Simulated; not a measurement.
# 1T-ZrS2 bilayer (AB) in a perpendicular field, part 2 of 4

Aim: how the 1T-ZrS2 bilayer (AB) screens a field along its normal, and what the field does to its bands. A positive field points along +c.

Plane-wave DFT, PBEsol-D3(BJ), built-in PAW (set soft_1); PAW set soft_1 (the session's first sound run).

So far. Step 2 (Relaxation): The lattice constant a goes from 3.680 to 3.598 Å.

**3. Single point, field 0**

A sawtooth potential applies the field, turning back in the middle of the vacuum. With the dipole correction the typed value is the field outside the slab. The induced dipole is small, so the SCF threshold is tight.

The cell differs from the one that the last finished run ended in (c 49.602 → 26.626 Å).

Input file input.yaml:

```yaml
crystal:
  lattice:
    - [3.5984377351, 0.0, 0.0]
    - [-1.7992188675, 3.1163384925, 0.0]
    - [0.0, 0.0, 26.6261739921]
  atoms:
    - { symbol: S, position: [0.6666666667, 0.3333333333, 0.3380132648] }
    - { symbol: Zr, position: [0.0, 0.0, 0.3928421479] }
    - { symbol: S, position: [0.3333333333, 0.6666666667, 0.447533983] }
    - { symbol: S, position: [0.0, 0.0, 0.552466017] }
    - { symbol: Zr, position: [0.3333333333, 0.6666666667, 0.6071578521] }
    - { symbol: S, position: [0.6666666667, 0.3333333333, 0.6619867352] }
kpoints:
  mp_grid: { grid: [18, 18, 1] }
  band_path:
    path: [[0, 0, 0], [0.5, 0, 0], [0.33333333, 0.33333333, 0], [0, 0, 0]]
    npoints: 16
hamiltonian:
  xc: pbesol
  dispersion: d3bj
  pseudopotentials: { kind: paw, paw: { folder: soft_1 }, xc_functional: pbe }
scf:
  occupations: { method: fermi_dirac, width: 0.05 }
  convergence: { dr2_threshold: 1.0e-10 }
efield:
  axis: 3
  dipole_correction: true
  ramp_position: 0.97
  ramp_width: 0.06
  amplitude: 0
output:
  dos: { projected: true, e_range: [-6, 5] }
  bader: true
  write_potential: true
  write_density: true
  volumetric_format: npy
  elf: true
```

Command:

```bash
> dft run input.yaml --threads 4 --pin off --max-ram 6144MiB --backend cpu --events-out ev --progress --plain --runs-dir out
```

Numbers of over 12 decimals in the logs are rounded to 6 here.

Output:

```text
[...]
Crystal: 6 atoms, lattice volume = 298.585 Å³
Basis set: ecut = 420 eV, 5777 PW (Γ)
Bands: 30, of which v1, the nominal top of the filled ones, is band 24 counted from 1 (23 counted from 0)
Symmetry: 6 space group operations
k-points: 37 of 324 (time reversal used)
[...]
SCF iter   1: F=—  HF=-11809.365656 eV  |F-HF|=—  |Δ(HF+E_count)|=         —  Δρ=3.21e-2  dr2=4.69e0  ethr=3.10e-3  p=0.000 e·Å  D=8.61e-15 V/Å  ΔV_dip=-0.00 eV  dr2_dipole=1.88e-10  V_vac-E_F(+/−)=7.41/7.41 eV  ⟨swp⟩=9.5  Hψ=6628  notcnv=0
efield: sawtooth ramp at fractional position 0.9700 (set: `efield.ramp_position`, or a place that a band, a saddle search or an elastic batch's reference lends), width 0.0600; the density the first Hamiltonian is built on has a dipole p = 0.000 e·Å; the dipole correction subtracts the counter field D = 8.61e-15 V/Å, which shifts the + side's vacuum level by -0.00 eV against the − side's; the planar-averaged density in the ramp window peaks in size at 3.3e-8 e/Å³
[...]
SCF iter   2: F=—  HF=-11808.003386 eV  |F-HF|=—  |Δ(HF+E_count)|=    1.36e0  Δρ=1.44e-2  dr2=8.32e-1  ethr=3.10e-3  p=0.000 e·Å  D=7.54e-6 V/Å  ΔV_dip=-0.00 eV  dr2_dipole=7.79e-9  V_vac-E_F(+/−)=6.11/6.11 eV  ⟨swp⟩=4.2  Hψ=3337  notcnv=0  defer=51
[...]
SCF iter  16: F=-11807.851653 eV  HF=-11807.851653 eV  |F-HF|=2.36e-11  |Δ(HF+E_count)|=  5.09e-11  Δρ=8.84e-8  dr2=2.22e-11  ethr=1.00e-12  p=0.000 e·Å  D=2.21e-7 V/Å  ΔV_dip=-0.00 eV  dr2_dipole=1.36e-12  V_vac-E_F(+/−)=5.95/5.95 eV  ⟨swp⟩=8.2  Hψ=3664  notcnv=0
SCF 1 converged in 16 iterations: F = -11807.851653 eV  dr2 = 2.22e-11
[...]
NSCF: frozen V_eff on 49 k-points
efield: sawtooth ramp at fractional position 0.9700 (kept from the solve that this one continues, or follows in the run), width 0.0600; the density the first Hamiltonian is built on has a dipole p = 0.000 e·Å; the dipole correction subtracts the counter field D = 2.21e-7 V/Å, which shifts the + side's vacuum level by -0.00 eV against the − side's; the planar-averaged density in the ramp window peaks in size at 6.7e-8 e/Å³
WARN: The output density's exchange-correlation potential varies sharply where the density is thin. Do not read a vacuum level from v_tot or v_xc, or from such a field of the output density. On a cell that repeats whose density bears no net charge and no dipole along the vacuum's axis use v_es (v_loc + v_h of the components); under efield.dipole_correction with no amplitude use v_es + v_field, which holds any externa [...]
SCF converged after 16 iterations
Free energy (F): -11807.851653 eV
[...]
Internal energy: -11807.851627 eV  (E = F + TS)
E sigma→0 (E₀):  -11807.851640 eV
Entropy (-TS):   -0.000025 eV (-0.004 meV/atom)
Fermi energy:    0.074689 eV
Dipole field:    D = -0.000001 V/Å  (p = -0.000002 e·Å, saw-weighted, corrected)
Work function:   Φ+ = 5.9531 eV   Φ− = 5.9530 eV
Levels:          The Fermi level and band energies are counted from a zero that moves with the ramp; work functions are not
[...]
--- Band table (eV; the first three rows and the last of 37) ---
  k-point 0: bands = [... 20 lower, -0.3722, -0.3722, -0.2559, -0.2559, 1.3066, 1.3066, 1.3282, 1.3282, ... 2 higher]
  k-point 1: bands = [... 20 lower, -0.5437, -0.5007, -0.4853, -0.3641, 1.3450, 1.3878, 1.4281, 1.4713, ... 2 higher]
  k-point 2: bands = [... 20 lower, -1.0534, -0.7341, -0.6055, -0.5026, 1.3361, 1.4285, 1.7249, 1.7868, ... 2 higher]
  k-point 36: bands = [... 20 lower, -2.2743, -2.2519, -1.7092, -1.7092, 2.1374, 2.1374, 2.7334, 2.8771, ... 2 higher]
--- Bader charges: 6 sites ---
  site symbol  charge [e]  shift [e]
     0      S     -1.0106     0.0001
     1     Zr      2.0208     0.0002
     2      S     -1.0102     0.0001
     3      S     -1.0102     0.0001
     4     Zr      2.0208     0.0002
     5      S     -1.0105     0.0001
  estimated error of the sums over rays = 7.8e-4 e
```

Elapsed: 34 s, on 4 threads of Arm Neoverse V1, shared host; peak memory 0.72 GiB; 2.2 min of CPU time.

Numbers from this step:

* dipole along the normal: -1.75e-6 e·Å
* gap along the path: 0.7046 eV
* smallest direct gap along the path: 1.563 eV
* ionisation energy, upper face: 6.284 eV
* electron affinity, upper face: 5.579 eV
* gap, the smaller of path and mesh: 0.7046 eV

Running mean over a fixed 2.5 Å (it still follows the layers) of the planar mean; the ramp of the sawtooth is left out. The electron's electrostatic potential energy less the Fermi level by z:

z (Å), electron's electrostatic potential energy less the Fermi level (eV) and a bar from the least value:
```
      3.5       5.95 ##############################
      4.0       5.95 ##############################
      4.5       5.95 ##############################
      5.0       5.95 ##############################
      5.5       5.95 ##############################
      6.0       5.93 ##############################
      6.5       5.86 ##############################
      7.0       5.46 #############################
      7.5       3.96 ##########################
      8.0       1.63 #####################
      8.5      -0.86 ################
      9.0      -3.96 ##########
      9.5      -7.32 ###
     10.0      -8.84 
     10.5      -9.01 
     11.0      -8.77 
     11.5      -6.89 ####
     12.0      -3.46 ###########
     12.5      -0.71 #################
     13.0       0.83 ####################
     13.5       0.98 ####################
     14.0      -0.20 ##################
     14.5      -2.64 #############
     15.0      -6.07 ######
     15.5      -8.54 #
     16.0      -9.00 
     16.5      -8.93 
     17.0      -7.96 ##
     17.5      -4.86 ########
     18.0      -1.54 ###############
     18.5       1.00 ####################
     19.0       3.41 #########################
     19.5       5.22 #############################
     20.0       5.81 ##############################
     20.5       5.92 ##############################
     21.0       5.95 ##############################
     21.5       5.95 ##############################
     22.0       5.95 ##############################
     22.5       5.95 ##############################
     23.0       5.95 ##############################
     23.5       5.95 ##############################
```

The density of states has structure finer than the step of the table below, so its rows give means over 0.2 eV, whole bins alone (the curve runs from -6 to 1.88 eV). Peaks (eV: height): -3.88: 16.4, -3.74: 12.8, -3.66: 11.9, -3.33: 20.3, -2.88: 13.9, -2.80: 23.1, -2.44: 11.7.

The density of states by energy, zero at the Fermi level of the run, which the smearing sets inside the gap; means over each step:

| energy (eV) | density of states (states/eV a cell) |
| --- | --- |
| -5.2 | 0 |
| -5.0 | 0.703 |
| -4.8 | 1.81 |
| -4.6 | 3.07 |
| -4.4 | 4.57 |
| -4.2 | 4.92 |
| -4.0 | 3.24 |
| -3.8 | 11.2 |
| -3.6 | 6.23 |
| -3.4 | 6.60 |
| -3.2 | 6.34 |
| -3.0 | 8.25 |
| -2.8 | 11.9 |
| -2.6 | 4.53 |
| -2.4 | 8.00 |
| -2.2 | 3.05 |
| -2.0 | 5.18 |
| -1.8 | 5.39 |
| -1.6 | 6.10 |
| -1.4 | 7.47 |
| -1.2 | 4.79 |
| -1.0 | 4.61 |
| -0.8 | 1.91 |
| -0.6 | 2.52 |
| -0.4 | 0.275 |
| -0.2 | 0 |
| 0.0 | 0 |
| 0.2 | 0 |
| 0.4 | 0.464 |
| 0.6 | 1.10 |
| 0.8 | 1.86 |
| 1.0 | 2.72 |
| 1.2 | 3.64 |
| 1.4 | 5.26 |
| 1.6 | 3.52 |

Projected DOS per atom over height of the atomic layer and energy from the Fermi level. Layers: S Zr S S Zr S from below.

Values in states/eV, 22 rows by 6 columns, each cell a mean:
```
0.16 1.22 0.17 0.17 1.22 0.16
0.23 1.81 0.23 0.23 1.81 0.23
0.17 1.00 0.18 0.18 1.00 0.17
0.09 0.45 0.06 0.06 0.45 0.09
0.01 0.06 0.01 0.01 0.06 0.01
0.00 0.00 0.00 0.00 0.00 0.00
0.22 0.02 0.21 0.21 0.02 0.22
0.53 0.09 0.55 0.55 0.09 0.53
1.07 0.20 1.15 1.15 0.20 1.07
1.50 0.35 1.50 1.50 0.35 1.50
1.03 0.35 1.09 1.09 0.35 1.03
0.88 0.47 0.91 0.91 0.47 0.88
1.52 0.77 0.94 0.94 0.77 1.52
1.78 1.65 1.57 1.57 1.65 1.78
1.11 0.84 1.06 1.06 0.84 1.11
1.42 0.97 1.37 1.37 0.97 1.42
0.79 0.63 0.78 0.78 0.63 0.79
0.54 0.74 1.10 1.10 0.74 0.54
0.29 0.38 0.43 0.43 0.38 0.29
0.04 0.06 0.06 0.06 0.06 0.04
0.00 0.00 0.00 0.00 0.00 0.00
0.00 0.00 0.00 0.00 0.00 0.00
```
Columns: height of the atomic layer (Å) from 9 to 17.6 (not evenly spaced); rows upwards: energy from the Fermi level (eV) from -5.96 to 1.87.

The electronic bands at the labelled points (eV, zero at the Fermi level of the run, which the smearing sets inside the gap):

| point | band 21 | band 22 | band 23 | band 24 | band 25 | band 26 | band 27 | band 28 |
| --- | --- | --- | --- | --- | --- | --- | --- | --- |
| Γ | -0.45 | -0.45 | -0.33 | -0.33 | 1.23 | 1.23 | 1.25 | 1.25 |
| halfway | -1.36 | -1.21 | -1.00 | -0.86 | 0.85 | 1.13 | 2.46 | 2.54 |
| M | -1.74 | -1.52 | -1.43 | -1.24 | 0.37 | 0.77 | 3.15 | 3.16 |
| halfway | -2.18 | -2.15 | -1.93 | -1.46 | 1.19 | 1.52 | 2.98 | 3.07 |
| K | -2.35 | -2.33 | -1.78 | -1.78 | 2.06 | 2.06 | 2.66 | 2.80 |
| halfway | -2.12 | -1.93 | -0.99 | -0.90 | 1.56 | 1.66 | 1.82 | 2.11 |
| Γ | -0.45 | -0.45 | -0.33 | -0.33 | 1.23 | 1.23 | 1.25 | 1.25 |

Valence density in the ca plane at fractional y = 0.000, with atoms of Zr and S within 0.2 Å of it. It is the smooth field of the valence electrons, not physical close to the nuclei.

Ten steps, logarithmic in the rise over the least value, from '0' (0.0 e/Å³) to '9' (4.1 e/Å³), each cell a mean:
```
00000000000000000011247999742111356667643221
00000000000000000112346787643221245676543222
00000000000000000123444454444321123454443344
00000000000000000234544333445432112233344555
00000000000000001234554333455432111223345555
00000000000000000134444433444432122344444444
00000000000000000123344666543321234565443333
00000000000000000012247999742211246777543222
00000000000000000011248999842111357657643211
```
Columns run along c (16.0 Å, from fractional 0.06 to 0.67 of the cell), rows up along a (3.6 Å). Atoms in or near the plane, at fractional coordinates: Zr at (0.39, 0.00), S at (0.55, 0.00).

Electrostatic potential energy in the ca plane at fractional y = 0.000, with atoms of Zr and S within 0.2 Å of it. With pseudopotentials it is smooth inside the atoms' cores, unlike the true potential.

Ten even steps from '0' (-44 eV) to '9' (6 eV), each cell a mean:
```
99999999999999999999862000168999972001689999
99999999999999999999985201589999997435888999
99999999999999999999988767889999999888887889
99999999999999999998888888888899999998766788
99999999999999999998888999888899999998766788
99999999999999999999888888888999999998877788
99999999999999999999987534789999998767888899
99999999999999999999873000378999984103789999
99999999999999999999861000168999972120689999
```
Columns run along c (16.0 Å, from fractional 0.06 to 0.67 of the cell; values clipped at the 3rd and 97th percentile), rows up along a (3.6 Å). Atoms in or near the plane, at fractional coordinates: Zr at (0.39, 0.00), S at (0.55, 0.00).

ELF in the ca plane at fractional y = 0.000, with atoms of Zr and S within 0.2 Å of it. It is the smooth field of the valence electrons, not physical close to the nuclei.

Ten even steps from '0' (0.00) to '9' (0.88), each cell a mean:
```
00000000000000000000017858710000699426873100
00000000000000000123323787323310389999741123
00000000000000001357753121257741047887311147
00000000000000013578886313688872002332112258
00000000000000013688987423789873000111012258
00000000000000002478874211478861014664111258
00000000000000000245532454235520169998621135
00000000000000000011115888511100499768862111
00000000000000000000027626720000698105873100
```
Columns run along c (16.0 Å, from fractional 0.06 to 0.67 of the cell), rows up along a (3.6 Å). Atoms in or near the plane, at fractional coordinates: Zr at (0.39, 0.00), S at (0.55, 0.00).

The gap is 0.70 eV, with the valence edge 6.28 eV and the conduction edge 5.58 eV under the upper vacuum level.

**4. Single point, field 0.1 V/Å**

Changes to input.yaml since step 3:

```diff
@@ -27,8 +27,6 @@
   dipole_correction: true
-  ramp_position: 0.97
-  ramp_width: 0.06
-  amplitude: 0
+  ramp_position: 0.9531
+  ramp_width: 0.0939
+  amplitude: 0.1
 output:
-  dos: { projected: true, e_range: [-6, 5] }
-  bader: true
   write_potential: true
@@ -36,2 +34 @@
   volumetric_format: npy
-  elf: true
```

Output:

```text
[...]
Crystal: 6 atoms, lattice volume = 298.585 Å³
Basis set: ecut = 420 eV, 5777 PW (Γ)
Bands: 30, of which v1, the nominal top of the filled ones, is band 24 counted from 1 (23 counted from 0)
Symmetry: 6 space group operations
k-points: 37 of 324 (time reversal used)
[...]
k-point 0: bands = [... 20 lower, -0.3863, -0.3863, -0.2426, -0.2426, 1.2740, 1.2740, 1.3601, 1.3601, ... 2 higher]
  k-point 1: bands = [... 20 lower, -0.5558, -0.4990, -0.4833, -0.3512, 1.3192, 1.4024, 1.4130, 1.4963, ... 2 higher]
  k-point 2: bands = [... 20 lower, -1.0448, -0.7471, -0.5932, -0.5009, 1.3197, 1.4442, 1.7035, 1.8075, ... 2 higher]
  k-point 36: bands = [... 20 lower, -2.3182, -2.2088, -1.7232, -1.6931, 2.0969, 2.1769, 2.7250, 2.8374, ... 2 higher]
[key lines of the parts left out:]
SCF converged after 17 iterations
Free energy (F): -11807.854643 eV
Fermi energy:    0.077556 eV
Dipole field:    D = 0.036244 V/Å  (p = 0.059805 e·Å, saw-weighted, corrected)
```

Elapsed: 23 s, on 4 threads; peak memory 0.7 GiB; 85 s of CPU time.

The dipole is 0.0598 e·Å, and the gap 0.687 eV.

**5. Single point, field -0.1 V/Å**

Changes to input.yaml since step 4:

```diff
@@ -29,3 +29,3 @@
   ramp_width: 0.0939
-  amplitude: 0.1
+  amplitude: -0.1
 output:
```

Output:

```text
[...]
Crystal: 6 atoms, lattice volume = 298.585 Å³
Basis set: ecut = 420 eV, 5777 PW (Γ)
Bands: 30, of which v1, the nominal top of the filled ones, is band 24 counted from 1 (23 counted from 0)
Symmetry: 6 space group operations
k-points: 37 of 324 (time reversal used)
[...]
k-point 0: bands = [... 20 lower, -0.3861, -0.3861, -0.2424, -0.2424, 1.2742, 1.2742, 1.3603, 1.3603, ... 2 higher]
  k-point 1: bands = [... 20 lower, -0.5557, -0.4988, -0.4831, -0.3510, 1.3194, 1.4025, 1.4131, 1.4965, ... 2 higher]
  k-point 2: bands = [... 20 lower, -1.0446, -0.7469, -0.5931, -0.5007, 1.3199, 1.4443, 1.7037, 1.8077, ... 2 higher]
  k-point 36: bands = [... 20 lower, -2.3180, -2.2086, -1.7230, -1.6929, 2.0971, 2.1770, 2.7252, 2.8375, ... 2 higher]
[key lines of the parts left out:]
SCF converged after 17 iterations
Free energy (F): -11807.854643 eV
Fermi energy:    0.077728 eV
Dipole field:    D = -0.036242 V/Å  (p = -0.059802 e·Å, saw-weighted, corrected)
```

Run time: 22 s. Hardware: 4 threads; peak memory 0.7 GiB; 82 s of CPU time.

The dipole is -0.0598 e·Å, and the gap 0.687 eV.

**6. Single point, field 0.5 V/Å**

Changes to input.yaml since step 5:

```diff
@@ -27,5 +27,5 @@
   dipole_correction: true
-  ramp_position: 0.9531
-  ramp_width: 0.0939
-  amplitude: -0.1
+  ramp_position: 0.8917
+  ramp_width: 0.2166
+  amplitude: 0.5
 output:
```

Output:

```text
[...]
Crystal: 6 atoms, lattice volume = 298.585 Å³
Basis set: ecut = 420 eV, 5777 PW (Γ)
Bands: 30, of which v1, the nominal top of the filled ones, is band 24 counted from 1 (23 counted from 0)
Symmetry: 6 space group operations
k-points: 37 of 324 (time reversal used)
[...]
k-point 0: bands = [... 20 lower, -0.5373, -0.5373, -0.1061, -0.1061, 1.1058, 1.1058, 1.5160, 1.5160, ... 2 higher]
  k-point 1: bands = [... 20 lower, -0.6485, -0.5727, -0.3463, -0.2160, 1.1536, 1.2369, 1.5656, 1.6492, ... 2 higher]
  k-point 2: bands = [... 20 lower, -0.9283, -0.8943, -0.4616, -0.4599, 1.1652, 1.5415, 1.5851, 1.9567, ... 2 higher]
  k-point 36: bands = [... 20 lower, -2.5345, -2.0062, -1.7534, -1.6109, 1.9313, 2.3178, 2.5991, 2.6848, ... 2 higher]
[key lines of the parts left out:]
SCF converged after 17 iterations
Free energy (F): -11807.926476 eV
Fermi energy:    0.097460 eV
Dipole field:    D = 0.181585 V/Å  (p = 0.299630 e·Å, saw-weighted, corrected)
```

Wall time 19 s (4 threads); peak memory 0.71 GiB; 75 s of CPU time.

The dipole is 0.300 e·Å, and the gap 0.462 eV.

**7. Atoms held, field -0.3 V/Å**

Changes to input.yaml since step 6:

```diff
@@ -27,6 +27,8 @@
   dipole_correction: true
-  ramp_position: 0.8917
-  ramp_width: 0.2166
-  amplitude: 0.5
+  ramp_position: 0.9504
+  ramp_width: 0.0993
+  amplitude: -0.3
 output:
+  dos: { projected: true, e_range: [-6, 5] }
+  bader: true
   write_potential: true
@@ -34 +36,2 @@
   volumetric_format: npy
+  elf: true
```

Output:

```text
[...]
Crystal: 6 atoms, lattice volume = 298.585 Å³
Basis set: ecut = 420 eV, 5777 PW (Γ)
Bands: 30, of which v1, the nominal top of the filled ones, is band 24 counted from 1 (23 counted from 0)
Symmetry: 6 space group operations
k-points: 37 of 324 (time reversal used)
[...]
k-point 36: bands = [... 20 lower, -2.4258, -2.1051, -1.7429, -1.6544, 2.0147, 2.2522, 2.6727, 2.7591, ... 2 higher]
--- Bader charges: 6 sites ---
  site symbol  charge [e]  shift [e]
     0      S     -0.9957     0.0001
     1     Zr      2.0207     0.0002
     2      S     -1.0173     0.0001
     3      S     -1.0029     0.0001
     4     Zr      2.0204     0.0002
     5      S     -1.0252     0.0001
  estimated error of the sums over rays = 8.7e-4 e
[key lines of the parts left out:]
SCF converged after 14 iterations
Free energy (F): -11807.878571 eV
Fermi energy:    0.090444 eV
Dipole field:    D = -0.108793 V/Å  (p = -0.179518 e·Å, saw-weighted, corrected)
```

Run time: 34 s. Hardware: 4 threads; peak memory 0.73 GiB.

The dipole is -0.180 e·Å, and the gap 0.588 eV.

[end of part 2 of 4]

[Logs are printed without paths, hosts, clocks, repeated set-up lines and the standing remarks that a program may print on its own settings, such as how far it seeks lower states.]

[Hosts, paths, dates, database ids (printed as entryN), source tags and the programs' standing remarks are cut or masked in the printed files.]

[Maps of the electrostatic potential energy from the program leave out the sawtooth potential of an applied field or a dipole correction, so their vacuum need not be flat; planar profiles and work functions include it.]
